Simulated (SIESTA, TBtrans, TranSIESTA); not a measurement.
## Green-function transport: 7 atomic layers of Ge(001), Ge-terminated, between Au(100) leads (relaxed at zero bias, lead layers held)

A study of how the conductance of 7 atomic layers of Ge(001), Ge-terminated, between Au(100) leads (relaxed at zero bias, lead layers held) changes with the level of theory. The current runs along the third cell vector; the first and last atoms are layers of the leads.

Program: SIESTA 5.4.2, TranSIESTA 5.4.2 and TBtrans 5.4.2. Level of theory: PBE, numerical atomic orbitals (DZP), PseudoDojo norm-conserving files converted to PSML; other levels are named step by step, in the first sound run; inputs show where later runs differ. Results are calculated unless marked as measured.

## (1) Set-up

The cell holds 33 atoms: 26 Au and 7 Ge. Cell: a = 4.170 Å, b = 4.170 Å, c = 36.713 Å, α = 90.0°, β = 90.0°, γ = 90.0°. Regions: left electrode layer, 8 atoms (8 Au); scattering region, 17 atoms (10 Au and 7 Ge); right electrode layer, 8 atoms (8 Au). The structure's axis is c.

## (2) Relaxing the channel

Contact distances set the coupling to the leads, so they are relaxed before any transport step; the lead layers are held so that they stay copies of the electrode cell.

Input file RELAX.fdf:

```
SystemLabel RELAX
NumberOfAtoms 33
NumberOfSpecies 2
%block ChemicalSpeciesLabel
  1 79 Au
  2 32 Ge
%endblock ChemicalSpeciesLabel
LatticeConstant 1.0 Ang
%block LatticeVectors
  4.170000 0.000000 0.000000
  0.000000 4.170000 0.000000
  0.000000 0.000000 36.713435
%endblock LatticeVectors
AtomicCoordinatesFormat Ang
%block AtomicCoordinatesAndAtomicSpecies
  0.000000 0.000000 1.042500 1
  2.085000 2.085000 1.042500 1
  2.085000 0.000000 3.127500 1
  0.000000 2.085000 3.127500 1
  0.000000 0.000000 5.212500 1
  2.085000 2.085000 5.212500 1
  2.085000 0.000000 7.297500 1
  0.000000 2.085000 7.297500 1
  0.000000 0.000000 9.382500 1
  2.085000 2.085000 9.382500 1
  2.085000 0.000000 11.467500 1
  0.000000 2.085000 11.467500 1
  0.000000 0.000000 13.086875 2
  2.085000 0.000000 14.495989 2
  2.085000 2.085000 15.905103 2
  0.000000 2.085000 17.314217 2
  0.000000 0.000000 18.723331 2
  2.085000 0.000000 20.132446 2
  2.085000 2.085000 21.541560 2
  2.085000 0.000000 23.160935 1
  0.000000 2.085000 23.160935 1
  0.000000 0.000000 25.245935 1
  2.085000 2.085000 25.245935 1
  2.085000 0.000000 27.330935 1
  0.000000 2.085000 27.330935 1
  0.000000 0.000000 29.415935 1
  2.085000 2.085000 29.415935 1
  2.085000 0.000000 31.500935 1
  0.000000 2.085000 31.500935 1
  0.000000 0.000000 33.585935 1
  2.085000 2.085000 33.585935 1
  2.085000 0.000000 35.670935 1
  0.000000 2.085000 35.670935 1
%endblock AtomicCoordinatesAndAtomicSpecies
XC.Functional GGA
XC.Authors PBE
PAO.BasisSize DZP
PAO.EnergyShift 0.01 Ry
PAO.SplitNorm 0.15
Mesh.Cutoff 250 Ry
ElectronicTemperature 800 K
Spin non-polarized
MaxSCFIterations 70
SCF.MustConverge true
SCF.DM.Tolerance 0.001
SCF.H.Tolerance 0.01 eV
SCF.Mixer.Method Pulay
SCF.Mixer.Weight 0.05
SCF.Mixer.History 10
WriteMullikenPop 1
%block kgrid.MonkhorstPack
  4 0 0 0.0
  0 4 0 0.0
  0 0 1 0.0
%endblock kgrid.MonkhorstPack
Diag.ParallelOverK true
MD.TypeOfRun Broyden
MD.Steps 16
MD.MaxForceTol 0.08 eV/Ang
MD.MaxDispl 0.15 Ang
Geometry.Must.Converge false
WriteForces true
WriteMDXmol true
%block Geometry.Constraints
  atom [1 -- 8]
  atom [26 -- 33]
%endblock Geometry.Constraints
```

Run with:

```sh
$ OMP_NUM_THREADS=1 mpirun -n 4 siesta RELAX.fdf > relax.out
```

The log of the run:

```text
[set-up: chosen lines alone; mixer, timer, moment and ruler lines and repeats of a warning are left out throughout]
                           *  WELCOME TO SIESTA  *
reinit: Reading from file RELAX.fdf
reinit: System Label: RELAX
Semicore shell(s) with  8 electrons included in the valence for Au
Semicore shell(s) with 10 electrons included in the valence for Ge
%block PAO.Basis                 # Define Basis set
# WARNING: This information might be incomplete!
Au                    5                    # Species label, number of l-shells
 n=5   0   1                         # n, l, Nzeta
   2.437
   1.000
 n=6   0   2                         # n, l, Nzeta
   6.130      4.444
   1.000      1.000
 n=5   1   1                         # n, l, Nzeta
   2.867
   1.000
 n=6   1   1                         # n, l, Nzeta
   6.130
   1.000
 n=5   2   2                         # n, l, Nzeta
   4.668      3.122
   1.000      1.000
Ge                    4                    # Species label, number of l-shells
 n=4   0   2                         # n, l, Nzeta
   5.264      3.748
   1.000      1.000
 n=4   1   2                         # n, l, Nzeta
   6.996      5.083
   1.000      1.000
 n=3   2   1                         # n, l, Nzeta
   2.782
   1.000
 n=4   2   1                         # n, l, Nzeta
   6.996
   1.000
%endblock PAO.Basis
siesta: System type = bulk
initatomlists: Number of atoms, orbitals, and projectors:     33   620   776
redata: Spin configuration                          = none
redata: Mesh Cutoff                                 =   250.0000 Ry
redata: Max. number of SCF Iter                     =       70
Total number of electrons:   592.000000
siesta: k-grid: Number of k-points = 11
  [ 1 -- 8 ]
  [ 26 -- 33 ]
                        Begin Broyden opt. move =      0
Attempting to read DM from file... Failed...
InitMesh: MESH = 40 x 40 x 360 = 576000
InitMesh: Mesh cutoff (required, used) =   250.000   254.302 Ry
[...]
iscf     Eharris(eV)        E_KS(eV)     FreeEng(eV)     dDmax    Ef(eV) dHmax(eV)
   scf:    1  -117383.218510  -120336.029393  -120336.379643  1.708438 -0.126087257.329978
   scf:    2   -14103.910596   -89551.942978   -89552.262374 15.518701  0.695471**********
   scf:    3  -119243.710318  -121622.666560  -121622.895567 15.718579 -0.692576 80.685752
   scf:    4  -121791.702120  -121763.437886  -121763.626947  0.394307 -0.805193 12.607044
   scf:    5  -121789.009302  -121776.879342  -121777.057483  0.100374 -0.937732  9.586543
   scf:    6  -121835.250997  -121814.096464  -121814.268189  0.446662 -1.593801 11.458379
   scf:    7  -121818.322069  -121816.760093  -121816.926395  0.063621 -1.678671  7.498333
   scf:    8  -121824.562056  -121821.426600  -121821.579251  0.115403 -1.881655  4.207099
   scf:    9  -121820.715855  -121822.097070  -121822.230239  0.094681 -2.059024  3.131516
   scf:   10  -121822.552802  -121822.346468  -121822.480002  0.019911 -2.078711  2.716994
   scf:   11  -121822.536638  -121822.779378  -121822.924547  0.040356 -2.058248  0.718512
   scf:   12  -121822.832977  -121822.811840  -121822.956322  0.013259 -2.069006  0.616315
[... 115 or more further cycles, with the geometry moves between them ...]
   scf:    3  -121822.947602  -121822.022206  -121822.158609 14.041465 -2.124755  6.905859
   scf:    4  -121822.981558  -121822.777200  -121822.908930  0.015261 -2.125320  4.113301
   scf:    5  -121823.167395  -121823.000817  -121823.133685  0.004638 -2.125503  2.540636
   scf:    6  -121823.161500  -121823.102561  -121823.236710  0.004648 -2.125351  1.102137
   scf:    7  -121823.087187  -121823.095161  -121823.229133  0.000619 -2.125417  1.278876
   scf:    8  -121823.131138  -121823.117658  -121823.252392  0.002742 -2.125043  0.562173
   scf:    9  -121823.124206  -121823.122112  -121823.257213  0.001432 -2.124863  0.191480
mix: Pulay -- inversion failed, > SVD [rank/size] 3 / 8
   scf:   10  -121823.122652  -121823.122432  -121823.257605  0.000239 -2.124833  0.116683
   scf:   11  -121823.122581  -121823.122523  -121823.257740  0.000147 -2.124811  0.073587
   scf:   12  -121823.122526  -121823.122546  -121823.257812  0.000160 -2.124791  0.025127
   scf:   13  -121823.122595  -121823.122574  -121823.257826  0.000408 -2.124750  0.011174
   scf:   14  -121823.122555  -121823.122565  -121823.257828  0.000032 -2.124748  0.002877
SCF Convergence by DM+H criterion
max |DM_out - DM_in|         :     0.0000323508
max |H_out - H_in|      (eV) :     0.0028774714
SCF cycle converged after 14 iterations
[...]
siesta: E_KS(eV) =          -121823.1226
[...]
Max    0.077817    constrained
[...]
outcoor: Relaxed atomic coordinates (Ang):
[...]
siesta: Final energy (eV):
siesta:  Band Struct. =  -18665.440935
siesta:       Kinetic =   42833.011969
siesta:       Hartree =   82611.572134
siesta:         Edftu =       0.000000
siesta:       Eso     =       0.000000
siesta:    Ext. field =       0.000000
siesta:         Exch. =  -21284.098984
siesta:         Corr. =   -1291.658646
siesta:     Bulk bias =       0.000000
siesta:   Exch.-corr. =  -22575.757630
siesta:  Ion-electron = -210731.235121
siesta:       Ion-ion =  -13960.713917
siesta:       Ekinion =       0.000000
siesta: D3 dispersion =       0.000000
siesta:         Total = -121823.122565
siesta:         Fermi =      -2.124748
[...]
WARNING: BASIS_ENTHALPY and BASIS_HARRIS_ENTHALPY files are deprecated. They will be removed in future releases.
[...]
Job completed
Job completed
```

The job ended after 7.6 min (4 MPI ranks of Arm Neoverse V2, shared host; peak memory 1.2 GiB).

Step by step:

```csv
step,energy less that of the first step (eV)
1,0.0000
2,-0.0473
3,-0.2346
4,-0.2330
5,-0.2570
6,-0.2667
7,-0.2763
8,-0.2808
9,-0.2835
```

The atoms that moved most (Å):

```
atom     dx     dy      dz  length
Au20  0.000  0.000   0.231   0.231
Au11  0.000  0.000  -0.224   0.224
Au22  0.000  0.000   0.095   0.095
Au23  0.000  0.000   0.078   0.078
Au10  0.000  0.000  -0.077   0.077
 Au9  0.000  0.000  -0.061   0.061
Ge19  0.000  0.000   0.058   0.058
Ge13  0.000  0.000  -0.055   0.055
```

Final coordinates:

```cif
data_structure
_symmetry_space_group_name_H-M 'P 1'
_symmetry_Int_Tables_number 1
_cell_length_a 4.1700
_cell_length_b 4.1700
_cell_length_c 36.7134
_cell_angle_alpha 90.000
_cell_angle_beta 90.000
_cell_angle_gamma 90.000
_cell_volume 638.41
loop_
_atom_site_label
_atom_site_type_symbol
_atom_site_fract_x
_atom_site_fract_y
_atom_site_fract_z
_atom_site_occupancy
Au1 Au 0.00000 0.00000 0.02840 1
Au2 Au 0.50000 0.50000 0.02840 1
Au3 Au 0.50000 0.00000 0.08519 1
Au4 Au 0.00000 0.50000 0.08519 1
Au5 Au 0.00000 0.00000 0.14198 1
Au6 Au 0.50000 0.50000 0.14198 1
Au7 Au 0.50000 0.00000 0.19877 1
Au8 Au 0.00000 0.50000 0.19877 1
Au9 Au 0.00000 0.00000 0.25390 1
Au10 Au 0.50000 0.50000 0.25345 1
Au11 Au 0.50000 0.00000 0.30624 1
Au12 Au 0.00000 0.50000 0.31326 1
Ge13 Ge 0.00000 0.00000 0.35496 1
Ge14 Ge 0.50000 0.00000 0.39469 1
Ge15 Ge 0.50000 0.50000 0.43337 1
Ge16 Ge 0.00000 0.50000 0.47161 1
Ge17 Ge 0.00000 0.00000 0.50988 1
Ge18 Ge 0.50000 0.00000 0.54853 1
Ge19 Ge 0.50000 0.50000 0.58832 1
Au20 Au 0.50000 0.00000 0.63716 1
Au21 Au 0.00000 0.50000 0.63009 1
Au22 Au 0.00000 0.00000 0.69023 1
Au23 Au 0.50000 0.50000 0.68977 1
Au24 Au 0.50000 0.00000 0.74532 1
Au25 Au 0.00000 0.50000 0.74556 1
Au26 Au 0.00000 0.00000 0.80123 1
Au27 Au 0.50000 0.50000 0.80123 1
Au28 Au 0.50000 0.00000 0.85802 1
Au29 Au 0.00000 0.50000 0.85802 1
Au30 Au 0.00000 0.00000 0.91481 1
Au31 Au 0.50000 0.50000 0.91481 1
Au32 Au 0.50000 0.00000 0.97160 1
Au33 Au 0.00000 0.50000 0.97160 1
```

This step gave:

| Item | Value |
| --- | --- |
| free energy | -121823.2578 eV |
| Fermi energy | -2.125 eV |
| orbitals | 620 |
| largest force component on a free atom | 0.07782 eV/Å |
| geometry steps | 10 |

The path lists 9 of the run's 10 geometries; the energy of the last one is missing from the table. From the first geometry to the last the energy changes by -0.287 eV.

## (3) Bulk run of the lead

This step: PBE, numerical atomic orbitals (DZP), PseudoDojo norm-conserving files converted to PSML; periodic bulk run (SIESTA 5.4.2).

System of this step: principal layer of the lead. It takes space group Fm-3m (No. 225, cubic). Conventional cell: a = 4.170 Å, b = 4.170 Å, c = 4.170 Å, α = 90.00°, β = 90.00°, γ = 90.00°. Nearest to Au lie 12 Au at 2.95 Å.

The half-infinite leads enter through self-energies, which come from the Hamiltonian of one bulk principal layer. This run also gives the lead's Fermi level, to which the junction is matched.

Input file ELEC.fdf:

```
SystemLabel ELEC
NumberOfAtoms 8
NumberOfSpecies 2
%block ChemicalSpeciesLabel
  1 79 Au
  2 32 Ge
%endblock ChemicalSpeciesLabel
LatticeConstant 1.0 Ang
%block LatticeVectors
  4.170000 0.000000 0.000000
  0.000000 4.170000 0.000000
  0.000000 0.000000 8.340000
%endblock LatticeVectors
AtomicCoordinatesFormat Ang
%block AtomicCoordinatesAndAtomicSpecies
  0.000000 0.000000 1.042500 1
  2.085000 2.085000 1.042500 1
  2.085000 0.000000 3.127500 1
  0.000000 2.085000 3.127500 1
  0.000000 0.000000 5.212500 1
  2.085000 2.085000 5.212500 1
  2.085000 0.000000 7.297500 1
  0.000000 2.085000 7.297500 1
%endblock AtomicCoordinatesAndAtomicSpecies
XC.Functional GGA
XC.Authors PBE
PAO.BasisSize DZP
PAO.EnergyShift 0.01 Ry
PAO.SplitNorm 0.15
Mesh.Cutoff 300 Ry
ElectronicTemperature 300 K
Spin non-polarized
MaxSCFIterations 200
SCF.MustConverge true
SCF.DM.Tolerance 0.0001
SCF.H.Tolerance 0.001 eV
SCF.Mixer.Method Pulay
SCF.Mixer.Weight 0.05
SCF.Mixer.History 10
WriteMullikenPop 1
%block kgrid.MonkhorstPack
  6 0 0 0.0
  0 6 0 0.0
  0 0 12 0.0
%endblock kgrid.MonkhorstPack
Diag.ParallelOverK true
TS.HS.Save true
TS.DE.Save true
```

Run with:

```sh
$ OMP_NUM_THREADS=1 mpirun -n 4 siesta ELEC.fdf > dzp.lead.out
```

The log of the run:

```text
[set-up: chosen lines alone; mixer, timer, moment and ruler lines and repeats of a warning are left out throughout]
                           *  WELCOME TO SIESTA  *
reinit: Reading from file ELEC.fdf
reinit: System Label: ELEC
Semicore shell(s) with  8 electrons included in the valence for Au
Semicore shell(s) with 10 electrons included in the valence for Ge
%block PAO.Basis                 # Define Basis set
# WARNING: This information might be incomplete!
Au                    5                    # Species label, number of l-shells
 n=5   0   1                         # n, l, Nzeta
   2.437
   1.000
 n=6   0   2                         # n, l, Nzeta
   6.130      4.444
   1.000      1.000
 n=5   1   1                         # n, l, Nzeta
   2.867
   1.000
 n=6   1   1                         # n, l, Nzeta
   6.130
   1.000
 n=5   2   2                         # n, l, Nzeta
   4.668      3.122
   1.000      1.000
Ge                    4                    # Species label, number of l-shells
 n=4   0   2                         # n, l, Nzeta
   5.264      3.748
   1.000      1.000
 n=4   1   2                         # n, l, Nzeta
   6.996      5.083
   1.000      1.000
 n=3   2   1                         # n, l, Nzeta
   2.782
   1.000
 n=4   2   1                         # n, l, Nzeta
   6.996
   1.000
%endblock PAO.Basis
siesta: System type = bulk
initatomlists: Number of atoms, orbitals, and projectors:      8   152   200
redata: Spin configuration                          = none
redata: Mesh Cutoff                                 =   300.0000 Ry
redata: Max. number of SCF Iter                     =      200
Total number of electrons:   152.000000
siesta: k-grid: Number of k-points = 240
Attempting to read DM from file... Failed...
InitMesh: MESH = 48 x 48 x 90 = 207360
InitMesh: Mesh cutoff (required, used) =   300.000   321.851 Ry
[...]
iscf     Eharris(eV)        E_KS(eV)     FreeEng(eV)     dDmax    Ef(eV) dHmax(eV)
   scf:    1   -32185.910798   -32225.055074   -32225.065596  1.796731  0.693016 11.990292
   scf:    2   -32236.641173   -32230.953244   -32230.963551  0.103014  0.419524 10.613905
   scf:    3   -32260.927681   -32251.847213   -32251.854933  0.662901 -1.443272  0.136670
   scf:    4   -32251.781225   -32251.820534   -32251.828362  0.018868 -1.514937  0.263518
   scf:    5   -32251.868657   -32251.850413   -32251.858054  0.016492 -1.559256  0.049754
   scf:    6   -32251.846700   -32251.849534   -32251.857133  0.007368 -1.545263  0.079564
   scf:    7   -32251.851424   -32251.850924   -32251.858540  0.005021 -1.556453  0.006072
mix: Pulay -- inversion failed, > SVD [rank/size] 4 / 6
   scf:    8   -32251.850933   -32251.850933   -32251.858547  0.000454 -1.555685  0.001430
   scf:    9   -32251.850932   -32251.850932   -32251.858547  0.000003 -1.555665  0.001424
   scf:   10   -32251.850932   -32251.850932   -32251.858547  0.000007 -1.555657  0.001343
   scf:   11   -32251.850932   -32251.850932   -32251.858547  0.000006 -1.555649  0.001265
   scf:   12   -32251.850932   -32251.850932   -32251.858548  0.000097 -1.555519  0.000104
SCF Convergence by DM+H criterion
max |DM_out - DM_in|         :     0.0000974670
max |H_out - H_in|      (eV) :     0.0001039716
SCF cycle converged after 12 iterations
[...]
siesta: E_KS(eV) =           -32251.8509
[...]
Max    0.027535    constrained
[...]
siesta: Final energy (eV):
siesta:  Band Struct. =   -5007.516818
siesta:       Kinetic =    9241.665178
siesta:       Hartree =    5919.500859
siesta:         Edftu =       0.000000
siesta:       Eso     =       0.000000
siesta:    Ext. field =       0.000000
siesta:         Exch. =   -5336.336898
siesta:         Corr. =    -329.981047
siesta:     Bulk bias =       0.000000
siesta:   Exch.-corr. =   -5666.317945
siesta:  Ion-electron =  -22022.385210
siesta:       Ion-ion =  -19724.313815
siesta:       Ekinion =       0.000000
siesta: D3 dispersion =       0.000000
siesta:         Total =  -32251.850932
siesta:         Fermi =      -1.555519
[...]
WARNING: BASIS_ENTHALPY and BASIS_HARRIS_ENTHALPY files are deprecated. They will be removed in future releases.
[...]
Mulliken Atomic Populations:
Atom #   charge [q] valence [e]  Species
     1     0.000000   19.000000  Au
     2     0.000000   19.000000  Au
     3    -0.000000   19.000000  Au
     4     0.000000   19.000000  Au
     5    -0.000000   19.000000  Au
     6     0.000000   19.000000  Au
     7    -0.000000   19.000000  Au
     8    -0.000000   19.000000  Au
--------------------
 Total     0.000000
[...]
Job completed
Job completed
```

Run time: 16 s. Hardware: 4 MPI ranks; peak memory 0.74 GiB.

Numbers from this step:

| Item | Value |
| --- | --- |
| free energy | -32251.8585 eV |
| Fermi energy | -1.556 eV |
| orbitals | 152 |
| largest coupling past the next principal layer | 0 eV |

SIESTA lists orbital radii in bohr. The longest on the lead's atoms, 6.13 bohr, is 3.24 Å, so two such orbitals overlap up to 6.49 Å; the nearest atoms of layers two apart are 10.63 Å apart. The projectors of the pseudopotentials let the Hamiltonian reach a little farther than the overlap.

The open system couples each principal layer to its neighbours alone. The stored Hamiltonian has no element past the next layer.

[end of part 1 of 4]

[Logs are printed without paths, hosts, clocks, repeated set-up lines and the standing remarks that a program may print on its own settings, such as how far it seeks lower states.]

[Hosts, paths, dates, database ids (printed as entryN), source tags and the programs' standing remarks are cut or masked in the printed files.]

[The hand estimate by Mott's formula is printed only where it lies within 25 % of the full integral.]
